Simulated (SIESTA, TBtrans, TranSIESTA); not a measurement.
# Transport through 2 layers of 1T-PtS2 between Y(111) leads, the lead typed as fcc, part 3 of 4

A study of how the conductance of 2 layers of 1T-PtS2 between Y(111) leads, the lead typed as fcc changes with the level of theory. The current runs along the third cell vector; the first and last atoms are layers of the leads.

SIESTA 5.4.2, TranSIESTA 5.4.2 and TBtrans 5.4.2; PBE, numerical atomic orbitals (DZP), PseudoDojo norm-conserving files converted to PSML; other levels are named step by step (the session's first sound run).

So far, transmission at the Fermi level: step 4 (T(E) at 0 V, case PBE, DZP) 0.421; step 6 (case basis TZP) 0.424. Also open channels of the lead: step 4 1.05.

**8. Transmission at zero bias, case basis DZ**

This step: PBE, numerical atomic orbitals (DZ), PseudoDojo norm-conserving files converted to PSML; open system by non-equilibrium Green functions (TBtrans 5.4.2).

TBT.fdf

```
TS.Voltage 0 eV
%block TBT.k
  14 0 0 0.0
  0 14 0 0.0
  0 0 1 0.0
%endblock TBT.k
%block TBT.Contour.line
  from -1.02 eV to 1.02 eV
  delta 0.04 eV
  method mid-rule
%endblock TBT.Contour.line
TBT.T.Bulk true
TBT.DOS.Gf true
TBT.T.Eig 0
TBT.Elecs.Eta 0.0001 eV
%include DEV.fdf
```

Started as:

```bash
OMP_NUM_THREADS=1 mpirun -n 4 tbtrans TBT.fdf > dz.tbt0.out
```

The program printed:

```text
[set-up: chosen lines alone; mixer, timer, moment and ruler lines and repeats of a warning are left out throughout]
                           *  WELCOME TO TBtrans  *
reinit: Reading from file TBT.fdf
reinit: System Label: DEV
tbt: Number of transport k-points = 100
tbt: Electronic temperature (reference)             =  300.0000 K
tbt: No applied bias
tbt:           >> Electrodes <<
tbt: >> Left
tbt:   Chemical shift                               =    0.000000 eV
tbt:   Electronic temperature                       =  300.000000 K
[...]
tbt:   Electronic temperature                       =  300.000000 K
tbt:   Electrode self-energy imaginary Eta          =  0.1000E-03 eV
ts:              >> TBtrans contour <<
 Left principal cell is perfect!
 Right principal cell is perfect!
Region (12): [A]-device
  [ 4 -- 15 ]
  [ 1 -- 3 ]
  [ 4 -- 5 ]
  [ 16 -- 18 ]
  [ 14 -- 15 ]
Region (5): [TRI] device region
tbt: [memory] sum of electrode and sparse: 3.333 MB
tbt: Estimated file size of DEV.TBT.nc: 5.046 MB
[...]
Currents (ensure entire Fermi function window):
Left -> Right, V [V] / I [A]:  0.00000     V /  0.00000     A
Left -> Right, V [V] / P [W]:  0.00000     V /  0.00000     W
```

Run time: 19 s. Hardware: 4 MPI ranks of Intel Xeon Platinum 8488C (Sapphire Rapids), shared host; peak memory 0.19 GiB.

One spin. Table of transmission by energy, zero at the Fermi level:

| energy (eV) | transmission |
| --- | --- |
| -1.000 | 0.0464 |
| -0.920 | 0.0933 |
| -0.880 | 0.0731 |
| -0.800 | 0.0578 |
| -0.720 | 0.0197 |
| -0.640 | 0.0140 |
| -0.600 | 0.0155 |
| -0.520 | 0.0119 |
| -0.440 | 0.0319 |
| -0.360 | 0.160 |
| -0.320 | 0.275 |
| -0.240 | 0.375 |
| -0.160 | 0.411 |
| -0.120 | 0.432 |
| -0.040 | 0.468 |
| 0.000 | 0.477 |
| 0.040 | 0.379 |
| 0.120 | 0.414 |
| 0.160 | 0.404 |
| 0.240 | 0.338 |
| 0.320 | 0.345 |
| 0.360 | 0.476 |
| 0.440 | 0.496 |
| 0.520 | 0.629 |
| 0.600 | 0.584 |
| 0.640 | 0.649 |
| 0.720 | 0.492 |
| 0.800 | 0.371 |
| 0.880 | 0.279 |
| 0.920 | 0.244 |
| 1.000 | 0.121 |

The conductance is 0.442 G0, 8.5 % over that of the case PBE, DZP. Per area that is a resistance of 0.00324 Ω µm², or 1.89 fΩ m² once the contact resistance of the lead's 1.058 channels (thermal mean) is taken off.

**9. Self-consistent junction, 0 V, case functional LDA**

This step: LDA, numerical atomic orbitals (DZP), PseudoDojo norm-conserving files converted to PSML; open system by non-equilibrium Green functions (TranSIESTA 5.4.2).

Changed here: functional LDA. The functional moves the levels of the channel against the Fermi level. The electrode was run again at this level first.

DEV.fdf

```
SystemLabel DEV
NumberOfAtoms 18
NumberOfSpecies 3
%block ChemicalSpeciesLabel
  1 39 Y
  2 16 S
  3 78 Pt
%endblock ChemicalSpeciesLabel
LatticeConstant 1.0 Ang
%block LatticeVectors
  3.577960 0.000000 0.000000
  1.788980 3.098605 0.000000
  0.000000 0.000000 44.255316
%endblock LatticeVectors
AtomicCoordinatesFormat Ang
%block AtomicCoordinatesAndAtomicSpecies
  0.000000 0.000000 1.460696 1
  1.788980 1.032868 4.382089 1
  3.577960 2.065736 7.303481 1
  0.000000 0.000000 10.224873 1
  1.788980 1.032868 13.146266 1
  3.577960 2.065736 16.067658 1
  0.000000 0.000000 18.367658 2
  1.788980 1.032868 19.597658 3
  3.577960 2.065736 20.827658 2
  0.000000 0.000000 23.427658 2
  1.788980 1.032868 24.657658 3
  3.577960 2.065736 25.887658 2
  0.000000 0.000000 28.187658 1
  1.788980 1.032868 31.109050 1
  3.577960 2.065736 34.030443 1
  0.000000 0.000000 36.951835 1
  1.788980 1.032868 39.873227 1
  3.577960 2.065736 42.794620 1
%endblock AtomicCoordinatesAndAtomicSpecies
XC.Functional LDA
XC.Authors PW92
PAO.BasisSize DZP
PAO.EnergyShift 0.01 Ry
PAO.SplitNorm 0.15
Mesh.Cutoff 300 Ry
ElectronicTemperature 300 K
Spin non-polarized
MaxSCFIterations 200
SCF.MustConverge true
SCF.DM.Tolerance 0.002
SCF.H.Tolerance 0.03 eV
TS.SCF.DM.Tolerance 0.0001
TS.SCF.H.Tolerance 2.205e-04 Ry
SCF.Mixer.Method Pulay
SCF.Mixer.Weight 0.05
SCF.Mixer.History 10
WriteMullikenPop 1
%block kgrid.MonkhorstPack
  8 0 0 0.0
  0 8 0 0.0
  0 0 2 0.0
%endblock kgrid.MonkhorstPack
%block TS.Elecs
  Left
  Right
%endblock TS.Elecs
%block TS.Elec.Left
  HS ELEC.TSHS
  DM-init bulk
  chemical-potential Left
  semi-inf-direction -A3
  electrode-position 1
  bulk true
  Eta 0.0001 eV
  Out-of-core true
  tbt.Out-of-core false
%endblock TS.Elec.Left
%block TS.Elec.Right
  HS ELEC.TSHS
  DM-init bulk
  chemical-potential Right
  semi-inf-direction +A3
  electrode-position end -1
  bulk true
  Eta 0.0001 eV
  Out-of-core true
  tbt.Out-of-core false
%endblock TS.Elec.Right
%block TS.ChemPots
  Left
  Right
%endblock TS.ChemPots
%block TS.ChemPot.Left
  mu V/2
  contour.eq
    begin
      C-Left
      T-Left
    end
%endblock TS.ChemPot.Left
%block TS.Contour.C-Left
  part circle
  from -120.0 eV + V/2 to -10 kT + V/2
  points 40
  method g-legendre
%endblock TS.Contour.C-Left
%block TS.Contour.T-Left
  part tail
  from prev to inf
  points 10
  method g-fermi
%endblock TS.Contour.T-Left
%block TS.ChemPot.Right
  mu -V/2
  contour.eq
    begin
      C-Right
      T-Right
    end
%endblock TS.ChemPot.Right
%block TS.Contour.C-Right
  part circle
  from -120.0 eV - V/2 to -10 kT - V/2
  points 40
  method g-legendre
%endblock TS.Contour.C-Right
%block TS.Contour.T-Right
  part tail
  from prev to inf
  points 10
  method g-fermi
%endblock TS.Contour.T-Right
TS.Elecs.Neglect.Principal true
TS.Contours.Eq.Pole 2.5 eV
%block TS.Contours.nEq
  neq
%endblock TS.Contours.nEq
%block TS.Contour.nEq.neq
  part line
  from -|V|/2 - 5 kT to |V|/2 + 5 kT
  delta 0.02 eV
  method mid-rule
%endblock TS.Contour.nEq.neq
Diag.ParallelOverK true
SaveElectrostaticPotential true
DM.UseSaveDM true
SolutionMethod transiesta
TS.Voltage 0 eV
TS.SCF.dQ.Converge false
TS.Contours.nEq.Eta 0.005 eV
```

Started as:

```bash
OMP_NUM_THREADS=1 mpirun -n 4 siesta DEV.fdf > lda.scf0.out
```

The program printed:

```text
[...]
initatomlists: Number of atoms, orbitals, and projectors:     18   318   352
siesta: k-grid: Number of k-points = 77
ts: Voltage                                         =    0.0000 Volts
Attempting to read DM, EDM from TSDE file... Failed...
Attempting to read DM from file... Failed...
InitMesh: MESH = 36 x 36 x 480 = 622080
[...]
iscf     Eharris(eV)        E_KS(eV)     FreeEng(eV)     dDmax    Ef(eV) dHmax(eV)
[...]
ts-scf:   15   -24200.380746   -24200.381097   -24200.381097  0.000020 -5.040768  0.003503
[...]
ts-scf:   17   -24200.383372   -24200.382425   -24200.382425  0.000010 -5.040768  0.003815
ts-q:   125.136    32.138     0.863    32.138     0.863 -0.605E-04
ts-scf:   18   -24200.379618   -24200.381045   -24200.381045  0.000038 -5.040768  0.000659
[...]
SCF Convergence by DM+H criterion
max |DM_out - DM_in|         :     0.0000378377
max |H_out - H_in|      (eV) :     0.0006585383
     Q(TS) - Q(dev)          :    -0.0000604950
SCF cycle converged after 18 iterations
Total charge                  [Q]  :    191.99994
Excess charge                [dQ]  : -6.04950E-05
siesta:         Total =  -21649.549126
siesta:         Fermi =      -5.040768
Job completed
```

It took 3.9 min on 4 MPI ranks; peak memory 1.2 GiB.

The open region is not held to a fixed charge; it ends 6.1e-5 electron under neutrality, which is small. The largest force on an atom between the electrode layers and over 3 Å from them is 1.2 eV/Å, so this geometry lies well off its minimum at this level.

**10. Transmission at zero bias, case functional LDA**

This step: LDA, numerical atomic orbitals (DZP), PseudoDojo norm-conserving files converted to PSML; open system by non-equilibrium Green functions (TBtrans 5.4.2).

TBT.fdf is that of step 8.

Started as:

```bash
OMP_NUM_THREADS=1 mpirun -n 4 tbtrans TBT.fdf > lda.tbt0.out
```

The program printed:

```text
[set-up: chosen lines alone; mixer, timer, moment and ruler lines and repeats of a warning are left out throughout]
                           *  WELCOME TO TBtrans  *
reinit: Reading from file TBT.fdf
reinit: System Label: DEV
tbt: Number of transport k-points = 100
tbt: Electronic temperature (reference)             =  300.0000 K
tbt: No applied bias
tbt:           >> Electrodes <<
tbt: >> Left
tbt:   Chemical shift                               =    0.000000 eV
tbt:   Electronic temperature                       =  300.000000 K
[...]
tbt:   Electronic temperature                       =  300.000000 K
tbt:   Electrode self-energy imaginary Eta          =  0.1000E-03 eV
ts:              >> TBtrans contour <<
 Left principal cell is perfect!
 Right principal cell is perfect!
Region (12): [A]-device
  [ 4 -- 15 ]
  [ 1 -- 3 ]
  [ 4 -- 5 ]
  [ 16 -- 18 ]
  [ 14 -- 15 ]
Region (5): [TRI] device region
tbt: [memory] sum of electrode and sparse: 6.213 MB
tbt: Estimated file size of DEV.TBT.nc: 6.253 MB
[...]
Currents (ensure entire Fermi function window):
Left -> Right, V [V] / I [A]:  0.00000     V /  0.00000     A
Left -> Right, V [V] / P [W]:  0.00000     V /  0.00000     W
```

The job ended after 30 s (4 MPI ranks; peak memory 0.21 GiB).

One spin. The transmission by energy, zero at the Fermi level:

| energy (eV) | transmission |
| --- | --- |
| -1.000 | 0.0479 |
| -0.960 | 0.0543 |
| -0.880 | 0.0642 |
| -0.840 | 0.0864 |
| -0.800 | 0.0897 |
| -0.720 | 0.0605 |
| -0.680 | 0.0238 |
| -0.640 | 0.0326 |
| -0.560 | 0.0556 |
| -0.520 | 0.00383 |
| -0.440 | 0.0621 |
| -0.400 | 0.110 |
| -0.360 | 0.153 |
| -0.280 | 0.287 |
| -0.240 | 0.474 |
| -0.200 | 0.429 |
| -0.120 | 0.391 |
| -0.080 | 0.403 |
| -0.040 | 0.421 |
| 0.000 | 0.439 |
| 0.040 | 0.432 |
| 0.080 | 0.367 |
| 0.120 | 0.261 |
| 0.200 | 0.288 |
| 0.240 | 0.297 |
| 0.280 | 0.219 |
| 0.320 | 0.369 |
| 0.360 | 0.303 |
| 0.400 | 0.273 |
| 0.440 | 0.277 |
| 0.520 | 0.314 |
| 0.560 | 0.393 |
| 0.640 | 0.257 |
| 0.680 | 0.216 |
| 0.720 | 0.204 |
| 0.800 | 0.117 |
| 0.840 | 0.0874 |
| 0.880 | 0.117 |
| 0.960 | 0.0645 |
| 1.000 | 0.0369 |

The conductance is 0.420 G0, 3.2 % over that of the case PBE, DZP. Per area that is a resistance of 0.00341 Ω µm², or 2.01 fΩ m² once the contact resistance of the lead's 1.028 channels (thermal mean) is taken off.

**11. Self-consistent junction, 0 V, case energy shift 0.02 Ry**

This step: PBE, numerical atomic orbitals (DZP), PseudoDojo norm-conserving files converted to PSML; open system by non-equilibrium Green functions (TranSIESTA 5.4.2).

Changed here: energy shift 0.02 Ry. The energy shift sets how far the orbitals reach: a smaller one gives longer tails, which matter for tunnelling. The electrode was run again at this level first.

DEV.fdf, as its differences from that of step 9:

```diff
@@ -35,6 +35,6 @@
 %endblock AtomicCoordinatesAndAtomicSpecies
-XC.Functional LDA
-XC.Authors PW92
+XC.Functional GGA
+XC.Authors PBE
 PAO.BasisSize DZP
-PAO.EnergyShift 0.01 Ry
+PAO.EnergyShift 0.02 Ry
 PAO.SplitNorm 0.15
```

Started as:

```bash
OMP_NUM_THREADS=1 mpirun -n 4 siesta DEV.fdf > short.scf0.out
```

The program printed:

```text
[...]
initatomlists: Number of atoms, orbitals, and projectors:     18   318   352
siesta: k-grid: Number of k-points = 77
ts: Voltage                                         =    0.0000 Volts
Attempting to read DM, EDM from TSDE file... Failed...
Attempting to read DM from file... Failed...
InitMesh: MESH = 36 x 36 x 480 = 622080
[...]
iscf     Eharris(eV)        E_KS(eV)     FreeEng(eV)     dDmax    Ef(eV) dHmax(eV)
[...]
ts-scf:   11   -24171.977373   -24172.074882   -24172.074882  0.000569 -4.196329  0.184533
[...]
ts-scf:   13   -24172.223056   -24172.206694   -24172.206694  0.000121 -4.196329  0.003271
ts-q:   125.352    32.355     0.647    32.355     0.647  0.655E-03
ts-scf:   14   -24172.213002   -24172.209778   -24172.209778  0.000038 -4.196329  0.002945
[...]
SCF Convergence by DM+H criterion
max |DM_out - DM_in|         :     0.0000376296
max |H_out - H_in|      (eV) :     0.0029450798
     Q(TS) - Q(dev)          :     0.0006551531
SCF cycle converged after 14 iterations
Total charge                  [Q]  :    192.00066
Excess charge                [dQ]  :  6.55153E-04
siesta:         Total =  -21612.024314
siesta:         Fermi =      -4.196329
Job completed
```

It took 2.5 min on 4 MPI ranks; peak memory 1.1 GiB.

The open region is not held to a fixed charge; it ends 6.5e-4 electron over neutrality, which is small. The largest force on an atom between the electrode layers and over 3 Å from them is 1.3 eV/Å, so this geometry lies well off its minimum at this level.

**12. T(E) at 0 V, case energy shift 0.02 Ry**

This step: PBE, numerical atomic orbitals (DZP), PseudoDojo norm-conserving files converted to PSML; open system by non-equilibrium Green functions (TBtrans 5.4.2).

TBT.fdf is that of step 10.

Started as:

```bash
OMP_NUM_THREADS=1 mpirun -n 4 tbtrans TBT.fdf > short.tbt0.out
```

The program printed:

```text
[set-up: chosen lines alone; mixer, timer, moment and ruler lines and repeats of a warning are left out throughout]
                           *  WELCOME TO TBtrans  *
reinit: Reading from file TBT.fdf
reinit: System Label: DEV
tbt: Number of transport k-points = 100
tbt: Electronic temperature (reference)             =  300.0000 K
tbt: No applied bias
tbt:           >> Electrodes <<
tbt: >> Left
tbt:   Chemical shift                               =    0.000000 eV
tbt:   Electronic temperature                       =  300.000000 K
[...]
tbt:   Electronic temperature                       =  300.000000 K
tbt:   Electrode self-energy imaginary Eta          =  0.1000E-03 eV
ts:              >> TBtrans contour <<
 Left principal cell is perfect!
 Right principal cell is perfect!
Region (12): [A]-device
  [ 4 -- 15 ]
  [ 1 -- 3 ]
  [ 4 -- 5 ]
  [ 16 -- 18 ]
  [ 14 -- 15 ]
Region (5): [TRI] device region
tbt: [memory] sum of electrode and sparse: 4.686 MB
tbt: Estimated file size of DEV.TBT.nc: 6.252 MB
[...]
Currents (ensure entire Fermi function window):
Left -> Right, V [V] / I [A]:  0.00000     V /  0.00000     A
Left -> Right, V [V] / P [W]:  0.00000     V /  0.00000     W
```

The job ended after 28 s (4 MPI ranks; peak memory 0.23 GiB).

One spin. The transmission by energy, zero at the Fermi level:

| energy (eV) | transmission |
| --- | --- |
| -1.000 | 0.0323 |
| -0.920 | 0.0388 |
| -0.800 | 0.0614 |
| -0.720 | 0.0444 |
| -0.600 | 0.0360 |
| -0.520 | 0.00207 |
| -0.440 | 0.0788 |
| -0.320 | 0.190 |
| -0.240 | 0.403 |
| -0.200 | 0.476 |
| -0.160 | 0.460 |
| -0.040 | 0.415 |
| 0.000 | 0.427 |
| 0.040 | 0.426 |
| 0.160 | 0.300 |
| 0.240 | 0.246 |
| 0.320 | 0.351 |
| 0.440 | 0.215 |
| 0.520 | 0.248 |
| 0.600 | 0.272 |
| 0.720 | 0.115 |
| 0.800 | 0.0900 |
| 0.920 | 0.0389 |
| 1.000 | 0.0384 |

The conductance is 0.414 G0, 1.6 % over that of the case PBE, DZP. Per area that is a resistance of 0.00346 Ω µm², or 2.09 fΩ m² once the contact resistance of the lead's 1.045 channels (thermal mean) is taken off.

**13. Levels compared**

This step: transmission of one junction over levels of basis, functional and code, with cost (SIESTA post-processed).

The levels are set side by side. They share one geometry, unless a row names other leads, so they differ by the settings that each row names.

Times from shared hosts. Ladder, by row:

| level | program | T at E_F, sum over listed spins | conductance (G0) | r.m.s. of T(E) from the first row | core-minutes, all zero-bias steps |
| --- | --- | --- | --- | --- | --- |
| PBE, DZP | TBtrans | 0.4214 | 0.4071 | 0 | 22.4 |
| basis TZP | TBtrans | 0.4244 | 0.4103 | 0.008176 | 48.47 |
| basis DZ | TBtrans | 0.4773 | 0.4416 | 0.173 | 12.45 |
| functional LDA | TBtrans | 0.4387 | 0.4199 | 0.03114 | 18.2 |
| energy shift 0.02 Ry | TBtrans | 0.4274 | 0.4136 | 0.01657 | 12.4 |

1e-10 stands for smaller values and for energies where a level's lead has no channel. Transmission against energy, zero at the Fermi level:

| energy (eV) | PBE, DZP | basis TZP | basis DZ | functional LDA | energy shift 0.02 Ry |
| --- | --- | --- | --- | --- | --- |
| -1.000 | 0.0371 | 0.0375 | 0.0464 | 0.0479 | 0.0323 |
| -0.920 | 0.0450 | 0.0464 | 0.0933 | 0.0590 | 0.0388 |
| -0.800 | 0.0695 | 0.0721 | 0.0578 | 0.0897 | 0.0614 |
| -0.760 | 0.0912 | 0.0470 | 0.0446 | 0.0565 | 0.0411 |
| -0.680 | 0.0454 | 0.0474 | 0.0142 | 0.0238 | 0.0437 |
| -0.600 | 0.0343 | 0.0367 | 0.0155 | 0.0418 | 0.0360 |
| -0.520 | 0.00282 | 0.00283 | 0.0119 | 0.00383 | 0.00207 |
| -0.400 | 0.111 | 0.113 | 0.106 | 0.110 | 0.113 |
| -0.280 | 0.268 | 0.269 | 0.322 | 0.287 | 0.249 |
| -0.200 | 0.453 | 0.457 | 0.361 | 0.429 | 0.476 |
| -0.120 | 0.392 | 0.396 | 0.432 | 0.391 | 0.418 |
| 0.000 | 0.421 | 0.424 | 0.477 | 0.439 | 0.427 |
| 0.120 | 0.263 | 0.263 | 0.414 | 0.261 | 0.259 |
| 0.200 | 0.267 | 0.283 | 0.385 | 0.288 | 0.245 |
| 0.280 | 0.205 | 0.217 | 0.345 | 0.219 | 0.211 |
| 0.320 | 0.380 | 0.360 | 0.345 | 0.369 | 0.351 |
| 0.400 | 0.243 | 0.241 | 0.526 | 0.273 | 0.230 |
| 0.480 | 0.280 | 0.279 | 0.529 | 0.279 | 0.270 |
| 0.520 | 0.268 | 0.272 | 0.629 | 0.314 | 0.248 |
| 0.600 | 0.275 | 0.288 | 0.584 | 0.308 | 0.272 |
| 0.680 | 0.185 | 0.185 | 0.540 | 0.216 | 0.178 |
| 0.800 | 0.0979 | 0.0968 | 0.371 | 0.117 | 0.0900 |
| 0.920 | 0.0597 | 0.0591 | 0.244 | 0.0741 | 0.0389 |
| 1.000 | 0.0354 | 0.0351 | 0.121 | 0.0369 | 0.0384 |

(Continued in part 4 of 4.)

[Logs are printed without paths, hosts, clocks, repeated set-up lines and the standing remarks that a program may print on its own settings, such as how far it seeks lower states.]

[Hosts, paths, dates, database ids (printed as entryN), source tags and the programs' standing remarks are cut or masked in the printed files.]

[The hand estimate by Mott's formula is printed only where it lies within 25 % of the full integral.]
